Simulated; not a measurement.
Records of electronic-structure calculations.

```json
{"subject": "1T-SiSSe monolayer in a perpendicular field", "lattice_ang": [[3.3432, -0.0, 0.0], [-1.6716, 2.8953, -0.0], [0.0, 0.0, 20.7364]], "atoms": [["Se", 0.6667, 0.3333, 0.434], ["Si", 1.0, 1.0, 0.5036], ["S", 0.3333, 0.6667, 0.566]], "method": "plane-wave DFT, LDA, built-in PAW (and 8 further levels or steps)", "program": "unnamed code", "settings_of_one_run": "cutoff 420 eV, 18×18×1 k-mesh, smearing width 0.02585 eV, 1 layers, stack 1T-SiSSe monolayer", "cost": "18 runs, 3.3 min in all on 2 threads of Intel Xeon Platinum 8488C (Sapphire Rapids), shared host (the runs of this entry)", "notes": "The program’s warnings: xc potential rough in thin density. Across the functionals the thickness runs from 4.76 to 4.84 Å; those runs use a coarser k-mesh, so they are to be compared with each other. Semilocal functionals give gaps that are too small, and excitons are not included. Spin-orbit coupling is left out.", "results": {"gap_without_field": "0.540 eV", "ionisation_energy_upper_face": "6.06 eV", "electron_affinity_upper_face": "5.52 eV", "step_between_the_vacuum_levels": "0.292 eV", "equivalent_conductor_thickness_atoms_held": "4.84 Å", "equivalent_conductor_thickness_atoms_relaxed": "4.90 Å", "equivalent_conductor_thickness_lda": "4.84 Å", "equivalent_conductor_thickness_pbe": "4.83 Å", "equivalent_conductor_thickness_r2scan": "4.76 Å", "equivalent_conductor_thickness_hse06": "4.76 Å"}}
```

[Logs are printed without paths, hosts, clocks, repeated set-up lines and the standing remarks that a program may print on its own settings, such as how far it seeks lower states.]

[Hosts, paths, dates, database ids (printed as entryN), source tags and the programs' standing remarks are cut or masked in the printed files.]

[Maps of the electrostatic potential energy from the program leave out the sawtooth potential of an applied field or a dipole correction, so their vacuum need not be flat; planar profiles and work functions include it.]
